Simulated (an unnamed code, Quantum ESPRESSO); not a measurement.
# Sc(0001), 4 layers: capacitance across a vacuum gap, part 3 of 6

How does the Fermi level of Sc(0001), 4 layers move as charge is added against a counter-electrode?

Quantum ESPRESSO 7.5; plane-wave DFT, PBE, GBRV ultrasoft pseudopotentials; geometry by the unnamed code with PAW datasets.

So far. Step 3 (Self-consistent run: charge -0.0285 e): Inside the slab this potential holds the local part of the pseudopotentials, which can be repulsive at the nuclei; only its value in the vacuum has a meaning of its own. Step 3 (Self-consistent run: charge -0.0285 e): Gauss's law asks for a slope of 180.95 q/A = -0.544 eV/Å in the gap; the run gives -0.544.

## (4) SCF with pw.x: charge -0.0142 e

The charge is stepped; where the run before has converged, its density is the start.

File q1.in:

```
&control
  prefix = 'q1'
  outdir = './out'
  pseudo_dir = './pseudo'
  calculation = 'scf'
  tprnfor = .true.
/
&system
  ibrav = 0
  nat = 4
  ntyp = 1
  ecutwfc = 40
  ecutrho = 200
  occupations = 'smearing'
  smearing = 'mv'
  degauss = 0.02
  assume_isolated = 'esm'
  esm_bc = 'bc3'
  tot_charge = -0.0142
/
&electrons
  conv_thr = 1e-08
  mixing_beta = 0.4
  electron_maxstep = 120
  mixing_mode = 'local-TF'
  startingpot = 'file'
/
ATOMIC_SPECIES
  Sc  44.9559  sc_pbe_v1.uspp.F.UPF
CELL_PARAMETERS angstrom
  3.30999999998470 0.00000000000000 0.00000000000000
  1.65499999999235 2.86654408651325 0.00000000000000
  0.00000000000000 0.00000000000000 22.91421000000000
ATOMIC_POSITIONS crystal
  Sc  0.666666666667 0.666666666667 -0.147608591076
  Sc  0.000000000000 0.000000000000 -0.032480467576
  Sc  0.666666666667 0.666666666667 0.081789807884
  Sc  -0.000000000000 0.000000000000 0.191249633032
K_POINTS automatic
  12 12 1 0 0 0
```

The run is started by

```console
$ cp -r out/q0.save out/q1.save
$ OMP_NUM_THREADS=1 mpirun -n 4 pw.x -nk 4 -in q1.in > q1.out
```

Output:

```text
[banner, memory and clock lines left out]
Program PWSCF v.7.5 starts
[...]
Message from routine setup:
[...]
number of electrons       =        44.01
     number of Kohn-Sham states=           26
     kinetic-energy cutoff     =      40.0000  Ry
     charge density cutoff     =     200.0000  Ry
[...]
number of k points=    19  Marzari-Vanderbilt smearing, width (Ry)=  0.0200
[...]
Dense  grid:    70041 G-vectors     FFT dimensions: (  30,  30, 200)
[...]
The initial density is read from file :
[...]
negative rho (up, down):  5.529E-04 0.000E+00
     Starting wfcs are   52 randomized atomic wfcs
[...]
negative rho (up, down):  2.974E-03 0.000E+00
[...]
estimated scf accuracy    <       7.05200144 Ry
[...]
negative rho (up, down):  1.669E-03 0.000E+00
[...]
estimated scf accuracy    <       0.87259213 Ry
[...]
negative rho (up, down):  4.856E-04 0.000E+00
[...]
estimated scf accuracy    <       0.13700230 Ry
[...]
negative rho (up, down):  4.734E-04 0.000E+00
[...]
estimated scf accuracy    <       0.02053631 Ry
[...]
negative rho (up, down):  4.729E-04 0.000E+00
[...]
estimated scf accuracy    <       0.25397417 Ry
[...]
negative rho (up, down):  7.224E-04 0.000E+00
[...]
estimated scf accuracy    <       0.27204536 Ry
[...]
negative rho (up, down):  1.564E-04 0.000E+00
[...]
estimated scf accuracy    <       0.21005294 Ry
[...]
negative rho (up, down):  8.224E-05 0.000E+00
[...]
estimated scf accuracy    <       0.05947215 Ry
[...]
negative rho (up, down):  7.939E-05 0.000E+00
[...]
estimated scf accuracy    <       0.05872136 Ry
[...]
negative rho (up, down):  2.512E-05 0.000E+00
[...]
estimated scf accuracy    <       0.05526446 Ry
[...]
negative rho (up, down):  2.065E-05 0.000E+00
[...]
estimated scf accuracy    <       0.02727621 Ry
[...]
negative rho (up, down):  3.354E-05 0.000E+00
[...]
estimated scf accuracy    <       0.00437522 Ry
[...]
negative rho (up, down):  3.747E-05 0.000E+00
[...]
estimated scf accuracy    <       0.00401424 Ry
[...]
negative rho (up, down):  3.743E-05 0.000E+00
[...]
estimated scf accuracy    <       0.00377079 Ry
[...]
negative rho (up, down):  6.754E-05 0.000E+00
[...]
estimated scf accuracy    <       0.00546198 Ry
[...]
negative rho (up, down):  1.089E-04 0.000E+00
[...]
estimated scf accuracy    <       0.00023729 Ry
[...]
negative rho (up, down):  1.400E-04 0.000E+00
[...]
estimated scf accuracy    <       0.00067595 Ry
[...]
negative rho (up, down):  1.623E-04 0.000E+00
[...]
estimated scf accuracy    <       0.00270328 Ry
[...]
negative rho (up, down):  2.231E-04 0.000E+00
[...]
estimated scf accuracy    <       0.00284753 Ry
[...]
negative rho (up, down):  2.767E-04 0.000E+00
[...]
estimated scf accuracy    <       0.00116001 Ry
[...]
negative rho (up, down):  3.174E-04 0.000E+00
[...]
estimated scf accuracy    <       0.00030894 Ry
[...]
negative rho (up, down):  5.185E-04 0.000E+00
[...]
estimated scf accuracy    <       0.00008033 Ry
[...]
negative rho (up, down):  5.121E-04 0.000E+00
[...]
estimated scf accuracy    <       0.00006864 Ry
[...]
negative rho (up, down):  5.172E-04 0.000E+00
[...]
estimated scf accuracy    <       0.00006130 Ry
[...]
negative rho (up, down):  5.345E-04 0.000E+00
[...]
estimated scf accuracy    <       0.00004853 Ry
[...]
negative rho (up, down):  5.440E-04 0.000E+00
[...]
estimated scf accuracy    <       0.00002767 Ry
[...]
negative rho (up, down):  5.630E-04 0.000E+00
[...]
estimated scf accuracy    <       0.00000177 Ry
[...]
negative rho (up, down):  5.750E-04 0.000E+00
[...]
estimated scf accuracy    <       0.00000316 Ry
[...]
negative rho (up, down):  6.035E-04 0.000E+00
[...]
estimated scf accuracy    <       0.00000128 Ry
[...]
negative rho (up, down):  6.261E-04 0.000E+00
[...]
estimated scf accuracy    <       0.00000224 Ry
[...]
negative rho (up, down):  6.327E-04 0.000E+00
[...]
estimated scf accuracy    <       0.00000082 Ry
[...]
negative rho (up, down):  6.404E-04 0.000E+00
[...]
estimated scf accuracy    <       0.00000040 Ry
[...]
negative rho (up, down):  6.462E-04 0.000E+00
[...]
estimated scf accuracy    <       0.00000007 Ry
[...]
negative rho (up, down):  6.455E-04 0.000E+00
[...]
estimated scf accuracy    <       0.00000008 Ry
[...]
negative rho (up, down):  6.492E-04 0.000E+00
[...]
estimated scf accuracy    <       0.00000002 Ry
[...]
negative rho (up, down):  6.498E-04 0.000E+00
[...]
estimated scf accuracy    <       0.00000011 Ry
[...]
negative rho (up, down):  6.500E-04 0.000E+00
[...]
estimated scf accuracy    <       0.00000003 Ry
[...]
negative rho (up, down):  6.521E-04 0.000E+00
[...]
the Fermi energy is    -2.3473 ev
!    total energy              =    -377.18772227 Ry
     estimated scf accuracy    <          1.8E-09 Ry
     smearing contrib. (-TS)   =      -0.00539732 Ry
     internal energy E=F+TS    =    -377.18232495 Ry
[...]
one-electron contribution =  -25221.55302958 Ry
     hartree contribution      =   12599.16342296 Ry
     xc contribution           =     -53.15878286 Ry
     ewald contribution        =   12298.36606454 Ry
     convergence has been achieved in  38 iterations
     negative rho (up, down):  6.521E-04 0.000E+00
[...]
Total force =     0.013347     Total SCF correction =     0.000074
[...]
```

This step gave:

* Fermi energy: -2.347 eV
* vacuum line at the lower end of the cell, over the Fermi level: 3.586 eV
* slope of the potential above: -0.2712 eV/Å
* vacuum line at the upper end of the cell, over the Fermi level: 2.347 eV

The electrode's potential over the Fermi level goes from 1.236 to 2.347 eV, the far face's from 3.581 to 3.586 eV.

## (5) SCF with pw.x

q2.in is the input of step 4 with these lines changed:

```diff
@@ -1,3 +1,3 @@
 &control
-  prefix = 'q1'
+  prefix = 'q2'
   outdir = './out'
@@ -18,3 +18,3 @@
   esm_bc = 'bc3'
-  tot_charge = -0.0142
+  tot_charge = 0.0
 /
```

The run is started by

```console
$ cp -r out/q1.save out/q2.save
$ OMP_NUM_THREADS=1 mpirun -n 4 pw.x -nk 4 -in q2.in > q2.out
```

Output:

```text
[banner, memory and clock lines left out]
Program PWSCF v.7.5 starts
[...]
Message from routine setup:
[...]
number of electrons       =        44.00
     number of Kohn-Sham states=           26
     kinetic-energy cutoff     =      40.0000  Ry
     charge density cutoff     =     200.0000  Ry
[...]
number of k points=    19  Marzari-Vanderbilt smearing, width (Ry)=  0.0200
[...]
Dense  grid:    70041 G-vectors     FFT dimensions: (  30,  30, 200)
[...]
The initial density is read from file :
[...]
negative rho (up, down):  6.519E-04 0.000E+00
     Starting wfcs are   52 randomized atomic wfcs
[...]
negative rho (up, down):  3.074E-03 0.000E+00
[...]
estimated scf accuracy    <       6.79867332 Ry
[...]
negative rho (up, down):  1.783E-03 0.000E+00
[...]
estimated scf accuracy    <       0.78442443 Ry
[...]
negative rho (up, down):  5.912E-04 0.000E+00
[...]
estimated scf accuracy    <       0.11890695 Ry
[...]
negative rho (up, down):  5.828E-04 0.000E+00
[...]
estimated scf accuracy    <       0.01851406 Ry
[...]
negative rho (up, down):  5.655E-04 0.000E+00
[...]
estimated scf accuracy    <       0.24257672 Ry
[...]
negative rho (up, down):  7.057E-04 0.000E+00
[...]
estimated scf accuracy    <       0.27703320 Ry
[...]
negative rho (up, down):  7.071E-04 0.000E+00
[...]
estimated scf accuracy    <       0.13870686 Ry
[...]
negative rho (up, down):  6.035E-04 0.000E+00
[...]
estimated scf accuracy    <       0.14557269 Ry
[...]
negative rho (up, down):  5.707E-04 0.000E+00
[...]
estimated scf accuracy    <       0.21312299 Ry
[...]
negative rho (up, down):  3.997E-04 0.000E+00
[...]
estimated scf accuracy    <       0.07563186 Ry
[...]
negative rho (up, down):  2.127E-04 0.000E+00
[...]
estimated scf accuracy    <       0.04229650 Ry
[...]
negative rho (up, down):  1.580E-04 0.000E+00
[...]
estimated scf accuracy    <       0.01939501 Ry
[...]
negative rho (up, down):  1.602E-04 0.000E+00
[...]
estimated scf accuracy    <       0.01248511 Ry
[...]
negative rho (up, down):  1.949E-04 0.000E+00
[...]
estimated scf accuracy    <       0.00017011 Ry
[...]
negative rho (up, down):  1.907E-04 0.000E+00
[...]
estimated scf accuracy    <       0.00471438 Ry
[...]
negative rho (up, down):  1.906E-04 0.000E+00
[...]
estimated scf accuracy    <       0.00582053 Ry
[...]
negative rho (up, down):  2.128E-04 0.000E+00
[...]
estimated scf accuracy    <       0.00658792 Ry
[...]
negative rho (up, down):  2.339E-04 0.000E+00
[...]
estimated scf accuracy    <       0.00468713 Ry
[...]
negative rho (up, down):  2.512E-04 0.000E+00
[...]
estimated scf accuracy    <       0.00232717 Ry
[...]
negative rho (up, down):  3.850E-04 0.000E+00
[...]
estimated scf accuracy    <       0.00167179 Ry
[...]
negative rho (up, down):  3.919E-04 0.000E+00
[...]
estimated scf accuracy    <       0.00102043 Ry
[...]
negative rho (up, down):  3.311E-04 0.000E+00
[...]
estimated scf accuracy    <       0.00069619 Ry
[...]
negative rho (up, down):  4.546E-04 0.000E+00
[...]
estimated scf accuracy    <       0.00025103 Ry
[...]
negative rho (up, down):  5.053E-04 0.000E+00
[...]
estimated scf accuracy    <       0.00043957 Ry
[...]
negative rho (up, down):  5.580E-04 0.000E+00
[...]
estimated scf accuracy    <       0.00053133 Ry
[...]
negative rho (up, down):  6.274E-04 0.000E+00
[...]
estimated scf accuracy    <       0.00041072 Ry
[...]
negative rho (up, down):  6.139E-04 0.000E+00
[...]
estimated scf accuracy    <       0.00035311 Ry
[...]
negative rho (up, down):  6.340E-04 0.000E+00
[...]
estimated scf accuracy    <       0.00038975 Ry
[...]
negative rho (up, down):  7.222E-04 0.000E+00
[...]
estimated scf accuracy    <       0.00039361 Ry
[...]
negative rho (up, down):  5.672E-04 0.000E+00
[...]
estimated scf accuracy    <       0.00004801 Ry
[...]
negative rho (up, down):  6.862E-04 0.000E+00
[...]
estimated scf accuracy    <       0.00025191 Ry
[...]
negative rho (up, down):  6.491E-04 0.000E+00
[...]
estimated scf accuracy    <       0.00001221 Ry
[...]
negative rho (up, down):  6.383E-04 0.000E+00
[...]
estimated scf accuracy    <       0.00000954 Ry
[...]
negative rho (up, down):  6.658E-04 0.000E+00
[...]
estimated scf accuracy    <       0.00000147 Ry
[...]
negative rho (up, down):  6.987E-04 0.000E+00
[...]
estimated scf accuracy    <       0.00000095 Ry
[...]
negative rho (up, down):  7.099E-04 0.000E+00
[...]
estimated scf accuracy    <       0.00000006 Ry
[...]
negative rho (up, down):  7.090E-04 0.000E+00
[...]
estimated scf accuracy    <       0.00000011 Ry
[...]
negative rho (up, down):  7.077E-04 0.000E+00
[...]
estimated scf accuracy    <       0.00000006 Ry
[...]
negative rho (up, down):  7.091E-04 0.000E+00
[...]
estimated scf accuracy    <       0.00000002 Ry
[...]
negative rho (up, down):  7.151E-04 0.000E+00
[...]
estimated scf accuracy    <       0.00000003 Ry
[...]
negative rho (up, down):  7.215E-04 0.000E+00
[...]
the Fermi energy is    -3.5206 ev
!    total energy              =    -377.18450087 Ry
     estimated scf accuracy    <          3.4E-09 Ry
     smearing contrib. (-TS)   =      -0.00528658 Ry
     internal energy E=F+TS    =    -377.17921428 Ry
[...]
one-electron contribution =  -25217.75128623 Ry
     hartree contribution      =   12595.36232793 Ry
     xc contribution           =     -53.15632052 Ry
     ewald contribution        =   12298.36606454 Ry
     convergence has been achieved in  41 iterations
     negative rho (up, down):  7.215E-04 0.000E+00
[...]
Total force =     0.013322     Total SCF correction =     0.000108
[...]
```

Numbers from this step:

| Quantity | Value |
| --- | --- |
| Fermi energy | -3.521 eV |
| slope of the potential above | 1.22e-4 eV/Å |
| vacuum line at the upper end of the cell, over the Fermi level | 3.521 eV |

The run needed 41 iterations to bring the estimated error under 1e-08 Ry.

The electrode's potential over the Fermi level goes from 2.347 to 3.521 eV, the far face's from 3.586 to 3.586 eV.

## (6) SCF with pw.x: charge 0.0142 e

q3.in is the input of step 5 with these lines changed:

```diff
@@ -1,3 +1,3 @@
 &control
-  prefix = 'q2'
+  prefix = 'q3'
   outdir = './out'
@@ -18,3 +18,3 @@
   esm_bc = 'bc3'
-  tot_charge = 0.0
+  tot_charge = 0.0142
 /
```

The run is started by

```console
$ cp -r out/q2.save out/q3.save
$ OMP_NUM_THREADS=1 mpirun -n 4 pw.x -nk 4 -in q3.in > q3.out
```

Output:

```text
[banner, memory and clock lines left out]
Program PWSCF v.7.5 starts
[...]
Message from routine setup:
[...]
number of electrons       =        43.99
     number of Kohn-Sham states=           26
     kinetic-energy cutoff     =      40.0000  Ry
     charge density cutoff     =     200.0000  Ry
[...]
number of k points=    19  Marzari-Vanderbilt smearing, width (Ry)=  0.0200
[...]
Dense  grid:    70041 G-vectors     FFT dimensions: (  30,  30, 200)
[...]
The initial density is read from file :
[...]
negative rho (up, down):  7.212E-04 0.000E+00
     Starting wfcs are   52 randomized atomic wfcs
[...]
negative rho (up, down):  3.105E-03 0.000E+00
[...]
estimated scf accuracy    <       6.68136524 Ry
[...]
negative rho (up, down):  1.819E-03 0.000E+00
[...]
estimated scf accuracy    <       0.75231698 Ry
[...]
negative rho (up, down):  6.292E-04 0.000E+00
[...]
estimated scf accuracy    <       0.11174168 Ry
[...]
negative rho (up, down):  5.936E-04 0.000E+00
[...]
estimated scf accuracy    <       0.01553695 Ry
[...]
negative rho (up, down):  5.894E-04 0.000E+00
[...]
estimated scf accuracy    <       0.28463147 Ry
[...]
negative rho (up, down):  8.195E-04 0.000E+00
[...]
estimated scf accuracy    <       0.33154073 Ry
[...]
negative rho (up, down):  7.290E-04 0.000E+00
[...]
estimated scf accuracy    <       0.14738919 Ry
[...]
negative rho (up, down):  2.371E-04 0.000E+00
[...]
estimated scf accuracy    <       0.17196273 Ry
[...]
negative rho (up, down):  2.861E-04 0.000E+00
[...]
estimated scf accuracy    <       0.82351374 Ry
[...]
negative rho (up, down):  2.795E-04 0.000E+00
[...]
estimated scf accuracy    <       0.86590374 Ry
[...]
negative rho (up, down):  3.290E-04 0.000E+00
[...]
estimated scf accuracy    <       1.24823629 Ry
[...]
negative rho (up, down):  4.511E-04 0.000E+00
[...]
estimated scf accuracy    <       1.32541352 Ry
[...]
negative rho (up, down):  9.066E-04 0.000E+00
[...]
estimated scf accuracy    <       1.31936675 Ry
[...]
negative rho (up, down):  2.006E-03 0.000E+00
[...]
estimated scf accuracy    <       0.93483755 Ry
[...]
negative rho (up, down):  6.352E-04 0.000E+00
[...]
estimated scf accuracy    <       0.06211796 Ry
[...]
negative rho (up, down):  4.156E-04 0.000E+00
[...]
estimated scf accuracy    <       0.09667154 Ry
[...]
negative rho (up, down):  6.811E-05 0.000E+00
[...]
estimated scf accuracy    <       0.07350361 Ry
[...]
negative rho (up, down):  4.561E-05 0.000E+00
[...]
estimated scf accuracy    <       0.00352090 Ry
[...]
negative rho (up, down):  4.223E-05 0.000E+00
[...]
estimated scf accuracy    <       0.00938292 Ry
[...]
negative rho (up, down):  4.142E-05 0.000E+00
[...]
estimated scf accuracy    <       0.00754641 Ry
[...]
negative rho (up, down):  5.730E-05 0.000E+00
[...]
estimated scf accuracy    <       0.00250806 Ry
[...]
negative rho (up, down):  1.347E-04 0.000E+00
[...]
estimated scf accuracy    <       0.00064731 Ry
[...]
negative rho (up, down):  1.090E-04 0.000E+00
[...]
estimated scf accuracy    <       0.01249271 Ry
[...]
negative rho (up, down):  1.069E-04 0.000E+00
[...]
estimated scf accuracy    <       0.00709183 Ry
[...]
negative rho (up, down):  1.146E-04 0.000E+00
[...]
estimated scf accuracy    <       0.00627906 Ry
[...]
negative rho (up, down):  1.993E-04 0.000E+00
[...]
estimated scf accuracy    <       0.00518270 Ry
[...]
negative rho (up, down):  2.063E-04 0.000E+00
[...]
estimated scf accuracy    <       0.00027955 Ry
[...]
negative rho (up, down):  2.578E-04 0.000E+00
[...]
estimated scf accuracy    <       0.00044135 Ry
[...]
negative rho (up, down):  3.439E-04 0.000E+00
[...]
estimated scf accuracy    <       0.00023364 Ry
[...]
negative rho (up, down):  5.014E-04 0.000E+00
[...]
estimated scf accuracy    <       0.00023105 Ry
[...]
negative rho (up, down):  6.316E-04 0.000E+00
[...]
estimated scf accuracy    <       0.00004344 Ry
[...]
negative rho (up, down):  6.311E-04 0.000E+00
[...]
estimated scf accuracy    <       0.00010517 Ry
[...]
negative rho (up, down):  6.534E-04 0.000E+00
[...]
estimated scf accuracy    <       0.00002879 Ry
[...]
negative rho (up, down):  6.973E-04 0.000E+00
[...]
estimated scf accuracy    <       0.00001932 Ry
[...]
negative rho (up, down):  6.918E-04 0.000E+00
[...]
estimated scf accuracy    <       0.00000081 Ry
[...]
negative rho (up, down):  6.917E-04 0.000E+00
[...]
estimated scf accuracy    <       0.00000529 Ry
[...]
negative rho (up, down):  6.919E-04 0.000E+00
[...]
estimated scf accuracy    <       0.00000250 Ry
[...]
negative rho (up, down):  7.372E-04 0.000E+00
[...]
estimated scf accuracy    <       0.00000136 Ry
[...]
negative rho (up, down):  7.522E-04 0.000E+00
[...]
estimated scf accuracy    <       0.00000405 Ry
[...]
negative rho (up, down):  7.580E-04 0.000E+00
[...]
estimated scf accuracy    <       0.00000179 Ry
[...]
negative rho (up, down):  7.540E-04 0.000E+00
[...]
estimated scf accuracy    <       0.00000003 Ry
[...]
negative rho (up, down):  7.607E-04 0.000E+00
[...]
estimated scf accuracy    <       0.00000013 Ry
[...]
negative rho (up, down):  7.676E-04 0.000E+00
[...]
estimated scf accuracy    <       0.00000017 Ry
[...]
negative rho (up, down):  7.700E-04 0.000E+00
[...]
estimated scf accuracy    <       0.00000004 Ry
[...]
negative rho (up, down):  7.731E-04 0.000E+00
[...]
the Fermi energy is    -4.7460 ev
!    total energy              =    -377.18013644 Ry
     estimated scf accuracy    <          1.4E-09 Ry
     smearing contrib. (-TS)   =      -0.00514348 Ry
     internal energy E=F+TS    =    -377.17499296 Ry
[...]
one-electron contribution =  -25213.77757472 Ry
     hartree contribution      =   12591.39004079 Ry
     xc contribution           =     -53.15352357 Ry
     ewald contribution        =   12298.36606454 Ry
     convergence has been achieved in  45 iterations
     negative rho (up, down):  7.731E-04 0.000E+00
[...]
Total force =     0.013339     Total SCF correction =     0.000177
[...]
```

Numbers from this step:

```
Fermi energy                                                   : -4.746 eV
vacuum line at the lower end of the cell, over the Fermi level : 3.584 eV
slope of the potential above                                   : 0.2716 eV/Å
vacuum line at the upper end of the cell, over the Fermi level : 4.746 eV
```

The electrode's potential over the Fermi level goes from 3.521 to 4.746 eV, the far face's from 3.586 to 3.584 eV.

(Part 3 of 6 ends here.)

[Logs are printed without paths, hosts, clocks, repeated set-up lines and the standing remarks that a program may print on its own settings, such as how far it seeks lower states.]

[Hosts, paths, dates, database ids (printed as entryN), source tags and the programs' standing remarks are cut or masked in the printed files.]

[Maps of the electrostatic potential energy from the unnamed code leave out the sawtooth potential of an applied field or a dipole correction, so their vacuum need not be flat; planar profiles and work functions include it.]
